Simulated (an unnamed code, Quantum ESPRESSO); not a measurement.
# STM maps of silicene, 3×3 cell, one Si vacancy, part 5 of 5

Wanted: constant-height and constant-current maps of silicene, 3×3 cell, one Si vacancy.

Quantum ESPRESSO 7.5; plane-wave DFT, PBE, GBRV ultrasoft pseudopotentials; geometry and cross-check by the unnamed code with PAW datasets.

So far. Step 2 (Relaxation with the unnamed code): The relaxation lowers the energy by 25 meV an atom. Step 4 (Electrostatic potential): The vacuum is flat to 1.2 meV/Å, so its level is well defined. Inside the slab the curve depends on the local part of the pseudopotentials; only the vacuum level has a meaning of its own.

## (11) Self-consistent run, with input_dft = pbe96

One more run, with a changed input.

File scf.bad.in:

```
&control
  prefix = 'scf.bad'
  outdir = './out'
  pseudo_dir = './pseudo'
  calculation = 'scf'
  tprnfor = .true.
/
&system
  ibrav = 0
  nat = 17
  ntyp = 1
  ecutwfc = 40
  ecutrho = 200
  occupations = 'smearing'
  smearing = 'gaussian'
  degauss = 0.01
  input_dft = 'pbe96'
  nspin = 2
  starting_magnetization(1) = 0.17
/
&electrons
  conv_thr = 1e-07
  mixing_beta = 0.4
  electron_maxstep = 100
  mixing_mode = 'local-TF'
/
ATOMIC_SPECIES
  Si  28.0850  si_pbe_v1.uspp.F.UPF
CELL_PARAMETERS angstrom
  11.61000000000000 0.00000000000000 0.00000000000000
  -5.80500000000000 10.05455493790000 0.00000000000000
  0.00000000000000 0.00000000000000 15.45000000000000
ATOMIC_POSITIONS crystal
  Si  0.206312511616 0.127020741273 0.487836378141
  Si  0.206312878856 0.412625498823 0.487836521143
  Si  0.220113476617 0.776723483326 0.486662437569
  Si  0.556609963125 0.113219957675 0.486662382164
  Si  0.551383312190 0.442358337731 0.495947090983
  Si  0.556609960121 0.776723504595 0.486662326748
  Si  0.920708078468 0.127020543947 0.487836430467
  Si  0.890975053849 0.442358280065 0.495947079521
  Si  0.890974892274 0.781949821516 0.495947125959
  Si  0.118025174797 0.550250574727 0.510044221772
  Si  0.118024967748 0.901107802091 0.510044358633
  Si  0.432225440534 0.215308304420 0.510044354238
  Si  0.432225562414 0.550250678948 0.510044279823
  Si  0.444444443145 0.888888939072 0.504904892640
  Si  0.783082788118 0.215308239815 0.510044343420
  Si  0.777777725393 0.555555428728 0.508928264149
  Si  0.783082659634 0.901107641049 0.510044405830
K_POINTS automatic
  3 3 1 0 0 0
```

Command:

```sh
OMP_NUM_THREADS=1 mpirun -n 4 pw.x -nk 1 -in scf.bad.in > scf.bad.out
```

What it wrote:

```text
[banner, memory and clock lines left out]
Program PWSCF v.7.5 starts
[citation notice left out]

[...]
Message from routine setup:
[...]
bravais-lattice index     =            0
     lattice parameter (alat)  =      21.9397  a.u.
     unit-cell volume          =   12170.8289 (a.u.)^3
     number of atoms/cell      =           17
     number of atomic types    =            1
     number of electrons       =        68.00
     number of Kohn-Sham states=           41
     kinetic-energy cutoff     =      40.0000  Ry
     charge density cutoff     =     200.0000  Ry
     scf convergence threshold =      1.0E-07
     mixing beta               =       0.4000
     number of iterations used =            8  local-TF  mixing
     Exchange-correlation= PBE96
                           (   0   0   3   4   0   0   0)

[...]
PseudoPot. # 1 for Si read from file:
     ./pseudo/si_pbe_v1.uspp.F.UPF
     Pseudo is Ultrasoft + core correction, Zval =  4.0
     Generated by new atomic code, or converted to UPF format
     Using radial grid of  899 points,  6 beta functions with:
                l(1) =   0
                l(2) =   0
                l(3) =   1
                l(4) =   1
                l(5) =   2
                l(6) =   2
     Q(r) pseudized with  8 coefficients,  rinner =    0.900   0.900   0.900
                                                       0.900   0.900

     atomic species   valence    mass     pseudopotential
     Si                4.00    28.08500     Si( 1.00)

     Starting magnetic structure
     atomic species   magnetization
     Si              0.170

      6 Sym. Ops. (no inversion) found ( 4 have fractional translation)

[...]
number of k points=     3  Gaussian smearing, width (Ry)=  0.0100
[...]
Dense  grid:   581639 G-vectors     FFT dimensions: ( 108, 108, 135)

     Smooth grid:   416073 G-vectors     FFT dimensions: (  90,  90, 120)

     Generating pointlists ...
     new r_m :   0.0808 (alat units)  1.7719 (a.u.) for type    1

     Initial potential from superposition of free atoms

     starting charge      67.9886, renormalised to      68.0000

     negative rho (up, down):  2.673E-03 1.896E-03
     Starting wfcs are   68 randomized atomic wfcs

     Self-consistent Calculation

     iteration #  1     ecut=    40.00 Ry     beta= 0.40
     Davidson diagonalization with overlap
     ethr =  1.00E-02,  avg # of iterations = 13.5

     negative rho (up, down):  4.506E-02 1.381E-01

     total energy              =     -92.32844746 Ry
     estimated scf accuracy    <      14.13515987 Ry

     total magnetization       =     1.77 Bohr mag/cell
     absolute magnetization    =     1.77 Bohr mag/cell

     iteration #  2     ecut=    40.00 Ry     beta= 0.40
[...]
negative rho (up, down):  2.050E-02 7.444E-02

[...]
total energy              =     -93.35751510 Ry
     estimated scf accuracy    <       1.22613630 Ry

     total magnetization       =     0.40 Bohr mag/cell
     absolute magnetization    =     0.41 Bohr mag/cell

     iteration #  3     ecut=    40.00 Ry     beta= 0.40
[...]
negative rho (up, down):  5.127E-03 1.418E-02

[...]
total energy              =     -93.27597419 Ry
     estimated scf accuracy    <       0.33381238 Ry

     total magnetization       =     0.06 Bohr mag/cell
     absolute magnetization    =     0.11 Bohr mag/cell

     iteration #  4     ecut=    40.00 Ry     beta= 0.40
[...]
negative rho (up, down):  4.596E-04 2.439E-03

[...]
total energy              =     -93.31682579 Ry
     estimated scf accuracy    <       0.07037361 Ry

     total magnetization       =    -0.00 Bohr mag/cell
     absolute magnetization    =     0.04 Bohr mag/cell

     iteration #  5     ecut=    40.00 Ry     beta= 0.40
[...]
negative rho (up, down):  5.108E-07 8.331E-07

[...]
total energy              =     -93.28229500 Ry
     estimated scf accuracy    <       0.05670627 Ry

     total magnetization       =     0.01 Bohr mag/cell
     absolute magnetization    =     0.02 Bohr mag/cell

     iteration #  6     ecut=    40.00 Ry     beta= 0.40
[...]
negative rho (up, down):  2.440E-07 1.452E-07

[...]
total energy              =     -93.28346433 Ry
     estimated scf accuracy    <       0.01261606 Ry

     total magnetization       =     0.00 Bohr mag/cell
     absolute magnetization    =     0.02 Bohr mag/cell

[...]
iteration # 15     ecut=    40.00 Ry     beta= 0.40
[...]
total energy              =     -93.28153640 Ry
     estimated scf accuracy    <       0.00000397 Ry

     total magnetization       =     0.01 Bohr mag/cell
     absolute magnetization    =     0.01 Bohr mag/cell

     iteration # 16     ecut=    40.00 Ry     beta= 0.40
[...]
total energy              =     -93.28153983 Ry
     estimated scf accuracy    <       0.00000139 Ry

     total magnetization       =    -0.00 Bohr mag/cell
     absolute magnetization    =     0.00 Bohr mag/cell

     iteration # 17     ecut=    40.00 Ry     beta= 0.40
[...]
total energy              =     -93.28154019 Ry
     estimated scf accuracy    <       0.00000020 Ry

     total magnetization       =    -0.00 Bohr mag/cell
     absolute magnetization    =     0.00 Bohr mag/cell

     iteration # 18     ecut=    40.00 Ry     beta= 0.40
[...]
Magnetic moment per site  (integrated on atomic sphere of radius R)
     atom   1 (R=0.081)  charge=  1.2709  magn=  0.0000
     atom   2 (R=0.081)  charge=  1.2709  magn=  0.0000
     atom   3 (R=0.081)  charge=  1.3684  magn= -0.0000
     atom   4 (R=0.081)  charge=  1.3684  magn= -0.0000
     atom   5 (R=0.081)  charge=  1.3836  magn= -0.0000
     atom   6 (R=0.081)  charge=  1.3684  magn= -0.0000
     atom   7 (R=0.081)  charge=  1.2709  magn=  0.0000
     atom   8 (R=0.081)  charge=  1.3836  magn= -0.0000
     atom   9 (R=0.081)  charge=  1.3836  magn= -0.0000
     atom  10 (R=0.081)  charge=  1.3648  magn=  0.0000
     atom  11 (R=0.081)  charge=  1.3648  magn=  0.0000
     atom  12 (R=0.081)  charge=  1.3648  magn=  0.0000
     atom  13 (R=0.081)  charge=  1.3648  magn=  0.0000
     atom  14 (R=0.081)  charge=  1.3989  magn= -0.0000
     atom  15 (R=0.081)  charge=  1.3648  magn=  0.0000
     atom  16 (R=0.081)  charge=  1.3815  magn= -0.0000
     atom  17 (R=0.081)  charge=  1.3648  magn=  0.0000

[...]
End of self-consistent calculation

 ------ SPIN UP ------------

          k = 0.0000 0.0000 0.0000 ( 52007 PWs)   bands (ev):

    -6.3781  -5.1654  -5.1506  -5.1506  -5.1026  -5.1026  -4.4372  -2.9950
    -2.9269  -2.9269  -2.2677  -0.9462  -0.9462  -0.9389  -0.7066  -0.7066
    -0.2743  -0.2743   0.3610   0.6820   1.7423   1.7522   1.7522   1.7926
     1.7926   2.1412   2.2963   2.3750   2.3750   2.5776   3.0746   3.0746
     3.3791   3.9137   3.9355   3.9355   4.2488   4.3650   4.5356   4.5483
     4.5483

          k = 0.0000 0.3849 0.0000 ( 52016 PWs)   bands (ev):

    -6.2398  -5.7875  -5.4097  -5.2337  -4.5794  -4.4470  -4.0973  -3.8075
    -3.3197  -2.2933  -2.2449  -1.9176  -1.5796  -1.0605  -0.0235   0.1745
     0.2330   0.4123   0.6439   1.1089   1.3315   1.4134   1.5084   1.5466
     1.6728   1.9264   2.2699   2.3217   2.3925   2.4520   2.7788   3.0740
     3.1223   3.3067   3.5089   3.5495   4.0393   4.1968   4.4263   4.5133
     4.5236

[...]
the Fermi energy is     3.4168 ev

!    total energy              =     -93.28154023 Ry
     estimated scf accuracy    <       0.00000003 Ry
     smearing contrib. (-TS)   =      -0.00826486 Ry
     internal energy E=F+TS    =     -93.27327537 Ry

     The total energy is F=E-TS. E is the sum of the following terms:
     one-electron contribution =    -440.55883397 Ry
     hartree contribution      =     218.76232182 Ry
     xc contribution           =      -0.87946684 Ry
     ewald contribution        =     129.40270361 Ry

     total magnetization       =     0.00 Bohr mag/cell
     absolute magnetization    =     0.00 Bohr mag/cell

     convergence has been achieved in  18 iterations

     Forces acting on atoms (cartesian axes, Ry/au):

     atom    1 type  1   force =    -0.14714655    0.08495510   -0.05489696
     atom    2 type  1   force =    -0.00000000   -0.16991020   -0.05489696
     atom    3 type  1   force =    -0.01648484   -0.00951752   -0.07843970
     atom    4 type  1   force =    -0.00000000    0.01903505   -0.07843970
     atom    5 type  1   force =     0.00839221    0.00484524   -0.04466913
     atom    6 type  1   force =     0.01648484   -0.00951752   -0.07843970
     atom    7 type  1   force =     0.14714655    0.08495510   -0.05489696
     atom    8 type  1   force =    -0.00839221    0.00484524   -0.04466913
     atom    9 type  1   force =     0.00000000   -0.00969049   -0.04466913
     atom   10 type  1   force =     0.01709170    0.00370459    0.07150358
     atom   11 type  1   force =     0.01175412    0.01294955    0.07150358
     atom   12 type  1   force =    -0.00533758   -0.01665414    0.07150358
     atom   13 type  1   force =    -0.01709170    0.00370459    0.07150358
     atom   14 type  1   force =     0.00000000   -0.00000000    0.06104844
     atom   15 type  1   force =     0.00533758   -0.01665414    0.07150358
     atom   16 type  1   force =     0.00000000    0.00000000    0.04394742
     atom   17 type  1   force =    -0.01175412    0.01294955    0.07150358

     Total force =     0.399540     Total SCF correction =     0.000182

[...]
```

Residual by cycle:

cycle, log10 residual and a bar from the least value:
```
        1        1.2 ##############################
        3       -0.5 ########################
        4       -1.2 ######################
        6       -1.9 ###################
        7       -2.0 ###################
        9       -2.9 ################
       10       -2.5 #################
       12       -2.4 ##################
       13       -2.9 ################
       15       -5.4 #######
       16       -5.9 ######
       18       -7.5
```

The cycle converged. A setting was moved off its sound value on purpose, so this run is a test.

The fault put into the input: a functional name that isn't on the program's list (system.input_dft = "pbe96").

Beside the run it was changed from:

```csv
quantity,this run,unchanged run,difference
free energy (eV),-1269.160,-2205.659,936
SCF iterations,18,14,
```

The free energy moves by +5.5e+04 meV an atom.

## (12) Summary of results

```yaml
corrugation_minus_1_to_0_ev_current_set_at_2p5_a: 1.24 Å
corrugation_minus_1_to_0_ev_current_set_at_3p5_a: 0.97 Å
```

What this shows: The largest range of heights, 1.24 Å, belongs to the window -1 to 0 eV. For filled states (-1 to 0 eV) the brightest point lies 0.0 Å, in the plane, from a top Si atom, and the map's contrast (largest over least) is 15. For empty states (0 to 1 eV) the brightest point lies 0.2 Å, in the plane, from a top Si atom, and the map's contrast (largest over least) is 28. Corrugations from the two codes differ by at most 0.12 Å; the cause was not traced. The images are Tersoff-Hamann maps for an s-wave tip at heights below those of a real microscope, with no tip-induced band bending.

[Logs are printed without paths, hosts, clocks, repeated set-up lines and the standing remarks that a program may print on its own settings, such as how far it seeks lower states.]

[Hosts, paths, dates, database ids (printed as entryN), source tags and the programs' standing remarks are cut or masked in the printed files.]

[Maps of the electrostatic potential energy from the unnamed code leave out the sawtooth potential of an applied field or a dipole correction, so their vacuum need not be flat; planar profiles and work functions include it.]
